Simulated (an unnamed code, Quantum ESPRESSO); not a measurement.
# STM maps of BP(110), 5 layers, part 5 of 5

What would a tunnelling microscope show on BP(110), 5 layers at either bias?

Quantum ESPRESSO 7.5; plane-wave DFT, PBE, GBRV ultrasoft pseudopotentials; geometry and cross-check by the unnamed code with PAW datasets.

So far. Step 2 (Geometry from the unnamed code): The relaxation lowers the energy by 155 meV an atom. Held were the atoms numbered 5 and 6; the forces quoted are those on the free ones. Step 4 (Electrostatic potential): The vacuum is flat to 0.1 meV/Å, so its level is well defined. Inside the slab the curve depends on the local part of the pseudopotentials; only the vacuum level has a meaning of its own.

## Step 9: Cross-check with the unnamed code

As a check, the same structure is run in the unnamed code.

Level of this step: plane-wave DFT, PBE, unnamed-code PAW (unnamed code).

Contents of input.yaml:

```yaml
crystal:
  lattice:
    - [4.55, 0.0, 0.0]
    - [0.0, 3.2173358544, 0.0]
    - [0.0, 0.0, 22.4346717088]
  atoms:
    - { symbol: B, position: [0.0561766095, 0.0, 0.3720739563] }
    - { symbol: P, position: [0.2627565672, 0.5, 0.3502996931] }
    - { symbol: B, position: [0.4985127975, 0.5, 0.4276795559] }
    - { symbol: P, position: [0.7425138042, 0.0, 0.4279239039] }
    - { symbol: B, position: [0.0, 0.0, 0.5] }
    - { symbol: P, position: [0.25, 0.5, 0.5] }
    - { symbol: B, position: [0.4985127975, 0.5, 0.5723204441] }
    - { symbol: P, position: [0.7425138042, 0.0, 0.5720760961] }
    - { symbol: B, position: [0.0561766095, 0.0, 0.6279260437] }
    - { symbol: P, position: [0.2627565672, 0.5, 0.6497003069] }
kpoints:
  mp_grid: { grid: [8, 12, 1] }
hamiltonian:
  xc: pbe
scf:
  occupations: { method: fermi_dirac, width: 0.05 }
  convergence: { dr2_threshold: 1.0e-08 }
output:
  band_densities:
    - { e_range: [-2.0, 0.0] }
    - { e_range: [0.0, 2.0] }
    - { e_range: [-1.0, 0.0] }
  write_potential: true
  write_density: true
  volumetric_format: npy
```

Launch:

```bash
dft run input.yaml --threads 2 --pin off --max-ram 4096MiB --backend cpu --events-out ev --progress --plain --runs-dir out
```

Numbers of over 12 decimals in the logs are rounded to 6 here.

Output:

```text
[...]
Crystal: 10 atoms, lattice volume = 328.418 Å³
Basis set: ecut = 420 eV, 6463 PW (Γ)
Bands: 30, of which v1, the nominal top of the filled ones, is band 20 counted from 1 (19 counted from 0)
Symmetry: 4 space group operations
[...]
k-points: 35 of 96 (time reversal used)
[...]
SCF iter   1: F=—  HF=-4558.670543 eV  |F-HF|=—  |Δ(HF+E_count)|=         —  Δρ=4.78e-3  dr2=1.44e-1  ethr=1.77e-3  ⟨swp⟩=8.9  Hψ=7176  notcnv=0  defer=30
[...]
SCF iter   8: F=-4558.644460 eV  HF=-4558.644460 eV  |F-HF|=1.40e-9  |Δ(HF+E_count)|=   1.71e-7  Δρ=1.13e-6  dr2=8.03e-9  ethr=2.50e-11  ⟨swp⟩=11.9  Hψ=5635  notcnv=0
SCF 1 converged in 8 iterations: F = -4558.644460 eV  dr2 = 8.03e-9
[...]
WARN: The output density's exchange-correlation potential varies sharply where the density is thin. Do not read a vacuum level from v_tot or v_xc, or from such a field of the output density. On a cell that repeats whose density bears no net charge and no dipole along the vacuum's axis use v_es (v_loc + v_h of the components); under efield.dipole_correction with no amplitude use v_es + v_field, which holds any externa [...]
SCF converged after 8 iterations
Free energy (F): -4558.644460 eV
[...]
Internal energy: -4558.644287 eV  (E = F + TS)
E sigma→0 (E₀):  -4558.644374 eV
Entropy (-TS):   -0.000174 eV (-0.017 meV/atom)
Fermi energy:    -0.201498 eV
[...]
--- Band table (eV; the first three rows and the last of 35) ---
  k-point 0: bands = [... 16 lower, -1.0453, -1.0224, -0.5196, -0.4702, 1.3128, 1.7623, 2.2301, 2.7253, ... 6 higher]
  k-point 1: bands = [... 16 lower, -1.4881, -1.0284, -1.0162, -0.6299, 1.3947, 2.2750, 2.3706, 3.0058, ... 6 higher]
  k-point 2: bands = [... 16 lower, -2.2858, -2.1339, -1.1104, -1.0401, 1.2319, 2.3474, 2.8160, 3.1180, ... 6 higher]
  k-point 34: bands = [... 16 lower, -2.7290, -2.3731, -1.2649, -0.7525, 0.6404, 1.4980, 3.8490, 4.1703, ... 6 higher]
--- Band densities, each state counted as filled ---
  window                                       electrons  max residual (eV)  cut levels
  e_range: [-2, 0]                              5.770833             1.8e-5           0
  e_range: [0, 2]                               3.479167             5.0e-4           0
  e_range: [-1, 0]                              2.854167             1.7e-5           0
```

Wall time 19 s (2 threads of Arm Neoverse V2, shared host); peak memory 0.67 GiB; 39 s of CPU time.

This step gave:

```
free energy                                                                     : -4558.6445 eV
energy at zero smearing                                                         : -4558.6444 eV
Fermi energy                                                                    : -0.2015 eV
gap by band count                                                               : 0.5518 eV
corrugation, -2 to 0 eV, current set at 2.5 Å                                   : 1.291 Å
corrugation, -2 to 0 eV, current set at 3.5 Å                                   : 0.7718 Å
decay constant κ of the states from -2 to 0 eV (the density falls as exp(−2κz)) : 1.383 Å⁻¹
apparent barrier height (κ/0.512)², -2 to 0 eV                                  : 7.287 eV
corrugation, 0 to 2 eV, current set at 2.5 Å                                    : 0.5913 Å
corrugation, 0 to 2 eV, current set at 3.5 Å                                    : 0.5358 Å
decay constant κ of the states from 0 to 2 eV (the density falls as exp(−2κz))  : 1.267 Å⁻¹
apparent barrier height (κ/0.512)², 0 to 2 eV                                   : 6.113 eV
corrugation, -1 to 0 eV, current set at 2.5 Å                                   : 1.344 Å
corrugation, -1 to 0 eV, current set at 3.5 Å                                   : 0.7580 Å
```

Tip height over the top atom over a1 and a2. Window -2 to 0 eV about the Fermi level; constant current, set by the mean density at 2.5 Å.

Ten even steps from '0' (1.57 Å) to '9' (2.87 Å):
```
12344556667777666554432210000001
23345566777777766655433210000001
23455667777777776665443211000012
34556677788888777665543221000112
44566778888888887766544321101123
45667788888888888776654321111223
55677888999999888776654432111234
56678889999999988877655432112234
56778899999999998877665432212334
56778899999999998887665432222345
66788899999999999887765433222345
66788999999999999887765433222345
66788899999999999887765433222345
56778899999999998887665432222345
56778899999999998877665432212334
56678889999999988877655432112234
55677888999999888776654432111234
45667788888888888776654321111223
44566778888888887766544321101123
34556677788888777665543221000112
23455667777777776665443211000012
23345566777777766655433210000001
12344556667777666554432210000001
12334556666776666554432110000001
```
Columns: a1 from 0 to 0.969; rows upwards: a2 from 0 to 0.958.

Tip height over the top atom over a1 and a2. Window -2 to 0 eV about the Fermi level; constant current, set by the mean density at 3.5 Å.

Ten even steps from '_' (2.99 Å) to '@' (3.76 Å):
```
::----==++++****################****++++==----::..____________..
::--====++******################****++++====--::....________....
::--==++++****####################****++====--::....________..::
--====++****######%%%%%%%%%%######****++++==----::....____....::
--==++++**######%%%%%%%%%%%%%%%%####****++====--::..........::::
====++****####%%%%%%%%%%%%%%%%%%%%####**++++==--::::........::--
==++****####%%%%%%@@@@@@@@@@%%%%%%####****++==----::......::::--
==++**####%%%%%%@@@@@@@@@@@@@@%%%%%%####**++====--::::::::::--==
++++**####%%%%@@@@@@@@@@@@@@@@@@%%%%####**++++==--::::::::::--==
++****##%%%%%%@@@@@@@@@@@@@@@@@@%%%%####**++++==----::::::----==
++****##%%%%@@@@@@@@@@@@@@@@@@@@%%%%%%##****++==----::::::----==
++****##%%%%@@@@@@@@@@@@@@@@@@@@%%%%%%##****++==----::::::----==
++****##%%%%@@@@@@@@@@@@@@@@@@@@%%%%%%##****++==----::::::----==
++****##%%%%%%@@@@@@@@@@@@@@@@@@%%%%####**++++==----::::::----==
++++**####%%%%@@@@@@@@@@@@@@@@@@%%%%####**++++==--::::::::::--==
==++**####%%%%%%@@@@@@@@@@@@@@%%%%%%####**++====--::::::::::--==
==++****####%%%%%%@@@@@@@@@@%%%%%%####****++==----::......::::--
====++****####%%%%%%%%%%%%%%%%%%%%####**++++==--::::........::--
--==++++**######%%%%%%%%%%%%%%%%####****++====--::..........::::
--====++****######%%%%%%%%%%######****++++==----::....____....::
::--==++++****####################****++====--::....________..::
::--====++******################****++++====--::....________....
::----==++++****################****++++==----::..____________..
::::--==++++******############******++++==----::..____________..
```
Columns: a1 from 0 to 0.969; rows upwards: a2 from 0 to 0.958.

## Step 10: Self-consistent run, with smearing = mv, degauss = 0.03 and diagonalization = paro

How much does a setting matter? One run is repeated with a change.

Level of this step: plane-wave DFT, PBE, GBRV ultrasoft pseudopotentials (Quantum ESPRESSO 7.5).

Contents of scf.w0.in:

```
&control
  prefix = 'scf.w0'
  outdir = './out'
  pseudo_dir = './pseudo'
  calculation = 'scf'
  tprnfor = .true.
/
&system
  ibrav = 0
  nat = 10
  ntyp = 2
  ecutwfc = 40
  ecutrho = 200
  occupations = 'smearing'
  smearing = 'mv'
  degauss = 0.03
/
&electrons
  conv_thr = 1e-07
  mixing_beta = 0.4
  electron_maxstep = 120
  mixing_mode = 'local-TF'
  diagonalization = 'paro'
/
ATOMIC_SPECIES
  B   10.8100  b_pbe_v1.4.uspp.F.UPF
  P   30.9738  p_pbe_v1.5.uspp.F.UPF
CELL_PARAMETERS angstrom
  4.55000000000000 0.00000000000000 0.00000000000000
  0.00000000000000 3.21733585440000 0.00000000000000
  0.00000000000000 0.00000000000000 22.43467170880000
ATOMIC_POSITIONS crystal
  B   0.056176609472 -0.000000000000 0.372073956322
  P   0.262756567211 0.500000000000 0.350299693112
  B   0.498512797503 0.500000000000 0.427679555851
  P   0.742513804231 0.000000000000 0.427923903938
  B   0.000000000000 0.000000000000 0.500000000000
  P   0.250000000000 0.500000000000 0.500000000000
  B   0.498512797503 0.500000000000 0.572320444149
  P   0.742513804231 0.000000000000 0.572076096062
  B   0.056176609472 -0.000000000000 0.627926043678
  P   0.262756567211 0.500000000000 0.649700306888
K_POINTS automatic
  4 6 1 0 0 0
```

Launch:

```bash
OMP_NUM_THREADS=1 mpirun -n 2 pw.x -nk 2 -in scf.w0.in > scf.w0.out
```

Output:

```text
[banner, memory and clock lines left out]
Program PWSCF v.7.5 starts
[citation notice left out]

[...]
Message from routine setup:
[...]
bravais-lattice index     =            0
     lattice parameter (alat)  =       8.5983  a.u.
     unit-cell volume          =    2216.2774 (a.u.)^3
     number of atoms/cell      =           10
     number of atomic types    =            2
     number of electrons       =        40.00
     number of Kohn-Sham states=           24
     kinetic-energy cutoff     =      40.0000  Ry
     charge density cutoff     =     200.0000  Ry
     scf convergence threshold =      1.0E-07
     mixing beta               =       0.4000
     number of iterations used =            8  local-TF  mixing
     Exchange-correlation=  SLA  PW   PBX  PBC
                           (   1   4   3   4   0   0   0)

[...]
PseudoPot. # 1 for B  read from file:
     ./pseudo/b_pbe_v1.4.uspp.F.UPF
     Pseudo is Ultrasoft + core correction, Zval =  3.0
     Generated by new atomic code, or converted to UPF format
     Using radial grid of  781 points,  4 beta functions with:
                l(1) =   0
                l(2) =   0
                l(3) =   1
                l(4) =   1
     Q(r) pseudized with  8 coefficients,  rinner =    1.100   1.100   1.100

     PseudoPot. # 2 for P  read from file:
     ./pseudo/p_pbe_v1.5.uspp.F.UPF
     Pseudo is Ultrasoft + core correction, Zval =  5.0
     Generated by new atomic code, or converted to UPF format
     Using radial grid of  903 points,  6 beta functions with:
                l(1) =   0
                l(2) =   0
                l(3) =   1
                l(4) =   1
                l(5) =   2
                l(6) =   2
     Q(r) pseudized with  8 coefficients,  rinner =    1.300   1.300   1.300
                                                       1.300   1.300

     atomic species   valence    mass     pseudopotential
     B                 3.00    10.81000     B ( 1.00)
     P                 5.00    30.97380     P ( 1.00)

      4 Sym. Ops. (no inversion) found

[...]
number of k points=    12  Marzari-Vanderbilt smearing, width (Ry)=  0.0300
[...]
Dense  grid:   105983 G-vectors     FFT dimensions: (  40,  27, 192)

     Smooth grid:    75753 G-vectors     FFT dimensions: (  36,  25, 180)

     Initial potential from superposition of free atoms

     starting charge      39.9978, renormalised to      40.0000

     negative rho (up, down):  1.062E-04 0.000E+00
     Starting wfcs are   40 randomized atomic wfcs

     Self-consistent Calculation

     iteration #  1     ecut=    40.00 Ry     beta= 0.40
     ParO style diagonalization
     ethr =  1.00E-02,  avg # of iterations =  6.1
     Minimization algorithm failed to find Fermi energy: reverting to bisection
     Possible cause: smearing is larger than the electronic band-gap.

     negative rho (up, down):  5.386E-08 0.000E+00

     total energy              =    -109.67376938 Ry
     estimated scf accuracy    <       0.68166922 Ry

     iteration #  2     ecut=    40.00 Ry     beta= 0.40
     ParO style diagonalization
[...]
Minimization algorithm failed to find Fermi energy: reverting to bisection
     Possible cause: smearing is larger than the electronic band-gap.

[...]
total energy              =    -109.56663502 Ry
     estimated scf accuracy    <       0.30500254 Ry

     iteration #  3     ecut=    40.00 Ry     beta= 0.40
     ParO style diagonalization
[...]
Minimization algorithm failed to find Fermi energy: reverting to bisection
     Possible cause: smearing is larger than the electronic band-gap.

[...]
total energy              =    -109.59756275 Ry
     estimated scf accuracy    <       0.02538150 Ry

     iteration #  4     ecut=    40.00 Ry     beta= 0.40
     ParO style diagonalization
[...]
total energy              =    -109.60075038 Ry
     estimated scf accuracy    <       0.01519346 Ry

     iteration #  5     ecut=    40.00 Ry     beta= 0.40
     ParO style diagonalization
[...]
total energy              =    -109.59797097 Ry
     estimated scf accuracy    <       0.00847625 Ry

     iteration #  6     ecut=    40.00 Ry     beta= 0.40
     ParO style diagonalization
[...]
total energy              =    -109.59877329 Ry
     estimated scf accuracy    <       0.00229487 Ry

[...]
iteration # 10     ecut=    40.00 Ry     beta= 0.40
     ParO style diagonalization
[...]
negative rho (up, down):  2.844E-04 0.000E+00

[...]
total energy              =    -109.59899382 Ry
     estimated scf accuracy    <       0.00001672 Ry

     iteration # 11     ecut=    40.00 Ry     beta= 0.40
     ParO style diagonalization
[...]
negative rho (up, down):  2.822E-04 0.000E+00

[...]
total energy              =    -109.59899719 Ry
     estimated scf accuracy    <       0.00000094 Ry

     iteration # 12     ecut=    40.00 Ry     beta= 0.40
     ParO style diagonalization
[...]
negative rho (up, down):  2.683E-04 0.000E+00

[...]
total energy              =    -109.59899745 Ry
     estimated scf accuracy    <       0.00000025 Ry

     iteration # 13     ecut=    40.00 Ry     beta= 0.40
     ParO style diagonalization
[...]
negative rho (up, down):  2.711E-04 0.000E+00

[...]
End of self-consistent calculation

          k = 0.0000 0.0000 0.0000 (  9433 PWs)   bands (ev):

   -15.2817 -14.0637 -12.3061 -10.9898 -10.7314  -8.5657  -7.5410  -6.0709
    -5.8728  -5.0023  -4.1710  -3.9827  -3.3663  -3.3605  -2.8758  -2.0970
    -1.0888  -1.0501  -0.5792  -0.5052   1.2762   1.7220   2.2057   2.6888

          k = 0.0000 0.2357 0.0000 (  9480 PWs)   bands (ev):

   -14.9536 -13.7438 -11.9957 -10.7335 -10.5985  -8.4187  -7.5136  -6.0095
    -5.6183  -5.5572  -4.8481  -4.7049  -3.7527  -3.4783  -3.1065  -3.0814
    -2.3272  -2.1908  -1.1472  -1.0669   1.2084   2.3244   2.7734   3.0862

[...]
the Fermi energy is    -0.4720 ev

!    total energy              =    -109.59899748 Ry
     estimated scf accuracy    <          8.2E-09 Ry
     smearing contrib. (-TS)   =       0.01051971 Ry
     internal energy E=F+TS    =    -109.60951719 Ry

     The total energy is F=E-TS. E is the sum of the following terms:
     one-electron contribution =   -1096.34579411 Ry
     hartree contribution      =     557.69618553 Ry
     xc contribution           =     -44.46905859 Ry
     ewald contribution        =     473.50914998 Ry

     convergence has been achieved in  13 iterations

     negative rho (up, down):  2.711E-04 0.000E+00

     Forces acting on atoms (cartesian axes, Ry/au):

     atom    1 type  1   force =     0.00182960   -0.00000000   -0.00016239
     atom    2 type  2   force =    -0.00088467    0.00000000    0.00026596
     atom    3 type  1   force =    -0.00200373    0.00000000   -0.00048127
     atom    4 type  2   force =     0.00004553    0.00000000    0.00043434
     atom    5 type  1   force =     0.00072904    0.00000000    0.00000000
     atom    6 type  2   force =     0.00129750    0.00000000    0.00000000
     atom    7 type  1   force =    -0.00200373    0.00000000    0.00048127
     atom    8 type  2   force =     0.00004553   -0.00000000   -0.00043434
     atom    9 type  1   force =     0.00182960    0.00000000    0.00016239
     atom   10 type  2   force =    -0.00088467    0.00000000   -0.00026596

     Total force =     0.004421     Total SCF correction =     0.000052

[...]
```

Beside the run it was changed from:

| quantity | this run | unchanged run | difference |
| --- | --- | --- | --- |
| free energy (eV) | -1491.170 | -1491.222 | 0.052 |
| SCF iterations | 13 | 18 |  |

The free energy moves by +5.2 meV an atom.

The free energy holds the smearing's entropy term, so it moves with degauss by construction.

## Step 11: Outcome

| Property | Result |
| --- | --- |
| corrugation, -2 to 0 eV, current set at 2.5 Å | 1.30 Å |
| corrugation, -2 to 0 eV, current set at 3.5 Å | 0.82 Å |
| corrugation, 0 to 2 eV, current set at 2.5 Å | 0.60 Å |
| corrugation, 0 to 2 eV, current set at 3.5 Å | 0.55 Å |
| corrugation, -1 to 0 eV, current set at 2.5 Å | 1.34 Å |
| corrugation, -1 to 0 eV, current set at 3.5 Å | 0.79 Å |

In words: The largest range of heights, 1.34 Å, belongs to the window -1 to 0 eV. For filled states (-2 to 0 eV) the brightest point lies 0.3 Å, in the plane, from a top P atom, and the map's contrast (largest over least) is 18. For empty states (0 to 2 eV) the brightest point lies 0.6 Å, in the plane, from a top B atom, and the map's contrast (largest over least) is 4.6. A free electron at the Fermi level would decay with κ = 0.512 √5.40 = 1.19 1/Å; the first window decays with 1.38 1/Å, as deeper states and momentum along the surface both add to κ. Corrugations from the two codes differ by at most 0.05 Å. The images are Tersoff-Hamann maps for an s-wave tip at heights below those of a real microscope, with no tip-induced band bending. The Fermi level lies inside the gap, where the smearing puts it; windows count from there.

[Logs are printed without paths, hosts, clocks, repeated set-up lines and the standing remarks that a program may print on its own settings, such as how far it seeks lower states.]

[Hosts, paths, dates, database ids (printed as entryN), source tags and the programs' standing remarks are cut or masked in the printed files.]

[Maps of the electrostatic potential energy from the unnamed code leave out the sawtooth potential of an applied field or a dipole correction, so their vacuum need not be flat; planar profiles and work functions include it.]
